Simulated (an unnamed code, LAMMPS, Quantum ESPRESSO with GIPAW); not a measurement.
# What 7Li, 29Si and 11B NMR sees in a model borosilicate glass

The model is a borosilicate glass of 25 atoms, Si2B4Li6O13, relaxed by DFT.

```tsv
atom	surroundings	further	mean bond (Å)	bridge angle (°)
Si1	Q3	next 2 B, 1 Si	1.653	133
Si2	Q4	next 3 B, 1 Si	1.638	133
B3	B[3]	next 2 B, 1 Si	1.374	128
B4	B[4]	next 2 B, 2 Si	1.481	142
B5	B[4]	next 2 B, 2 Si	1.478	142
B6	B[3]	-	1.389	-
Li7	Li[4]	-	2.068	-
Li8	Li[4]	-	2.078	-
Li9	Li[4]	-	2.100	-
Li10	Li[5]	-	2.160	-
Li11	Li[5]	-	2.146	-
Li12	Li[5]	-	2.096	-
```

Q: Estimate the NMR parameters of these atoms (PBE; GIPAW shieldings, PAW field gradients).

To turn shieldings into shifts, lines fitted to measured solids are used. 7Li: δ = (88.02 − σ), zero at aqueous Li+, fitted to 7 measured sites in Li2CO3, Li2O, Li2S, Li2Si2O5, Li3PO4, LiF and SrLi2SiO4, with a scatter of 0.56 ppm (standard error over the points kept); 29Si: δ = (307.6 − σ) / 1.246, zero at TMS, fitted to 11 measured sites in Al2Si2O5(OH)4, Al2SiO5, BaSiO3, Li2Si2O5, LiAlSi2O6, Mg3Si4O10(OH)2, Na2Si2O5, SiO2 and SrLi2SiO4 and others, with a scatter of 1.4 ppm (standard error over the points kept); 11B: δ = (94.1 − σ) / 0.982, zero at BF3·OEt2, fitted to 4 measured sites in BN, Ca(BH4)2, CaB2Si2O8 and Na2Al2B2O7, with a scatter of 0.19 ppm (standard error over the points kept). Those crystals were relaxed in atoms and cell by the unnamed code on the PAW set used for this model (soft_1). The σ that goes into the lines is σ_iso plus the shape term of a spherical sample, 7.5 ppm here. The silicon line rests on four-coordinate oxides alone. NaBH4 (an ordered model of a disordered phase, 8 ppm off the line) was left out of the boron fit.

σ_iso holds no macroscopic shape term. C_Q is for 7Li and 11B.

```tsv
atom	σ_iso (ppm)	span (ppm)	δ_iso (ppm)	C_Q (MHz)	η_Q
Si1	407.8	84.9	-86.4	-	-
Si2	422.0	33.5	-97.8	-	-
B3	69.7	20.0	17.2	2.77	0.12
B4	89.9	15.7	-3.4	0.45	0.63
B5	89.9	15.1	-3.3	0.39	0.88
B6	64.2	5.1	22.8	2.54	0.03
Li7	80.55	16.1	0.00	-0.319	0.93
Li8	80.65	11.8	-0.10	0.269	0.75
Li9	81.35	9.3	-0.81	0.305	0.24
Li10	80.19	8.3	0.36	-0.237	0.26
Li11	80.61	5.6	-0.07	-0.062	0.59
Li12	81.28	11.1	-0.73	0.250	0.67
```

The 7Li classes overlap, and bond length explains only part of their spread (correlation with the shift +0.41 over 6 atoms). The mean 29Si shift falls with the number of bridging anions, by 11 ppm per bridge from Q3 to Q4, the order on which Qn assignments rest, though with so few atoms angles weigh in as well. Higher coordination shields B: the mean shift drops by 23 ppm for each further neighbour. Planar BO3 has the far larger coupling (P_Q 2.7 against 0.5 MHz), which broadens its line and pulls it towards the narrow BO4 line, the more so the weaker the magnet. A cell this small, quenched at 20 K/ps, samples local units but gives no reliable shares of them. Strain and the lack of motion tend to raise the couplings of tetrahedral and modifier sites above measured ones. The k mesh (2×2×2, shifted) is coarse and was not converged for this cell.

Wall times in the study that this comes from, which may hold more runs than are used here (PBE, Li6Si2B4O13, 25 atoms, k-mesh 2×2×2), on shared hosts:

| program | run | cutoff | hardware | wall time |
| --- | --- | --- | --- | --- |
| unnamed code | SCF and fields at the nuclei | 420 eV | 4 threads of Arm Neoverse V1 | 4.8 s |

Each time is that of one step. Some steps read the files of earlier runs, which need not all be listed here.

[Logs are printed without paths, hosts, clocks, repeated set-up lines and the standing remarks that a program may print on its own settings, such as how far it seeks lower states.]

[Hosts, paths, dates, database ids (printed as entryN), source tags and the programs' standing remarks are cut or masked in the printed files.]

[Where a shifted k mesh is named, it is that of the shielding runs; field gradients and relaxations by the unnamed code can have run on the unshifted mesh.]

[This study's Quantum ESPRESSO runs used a patched development version (8.0dev).]
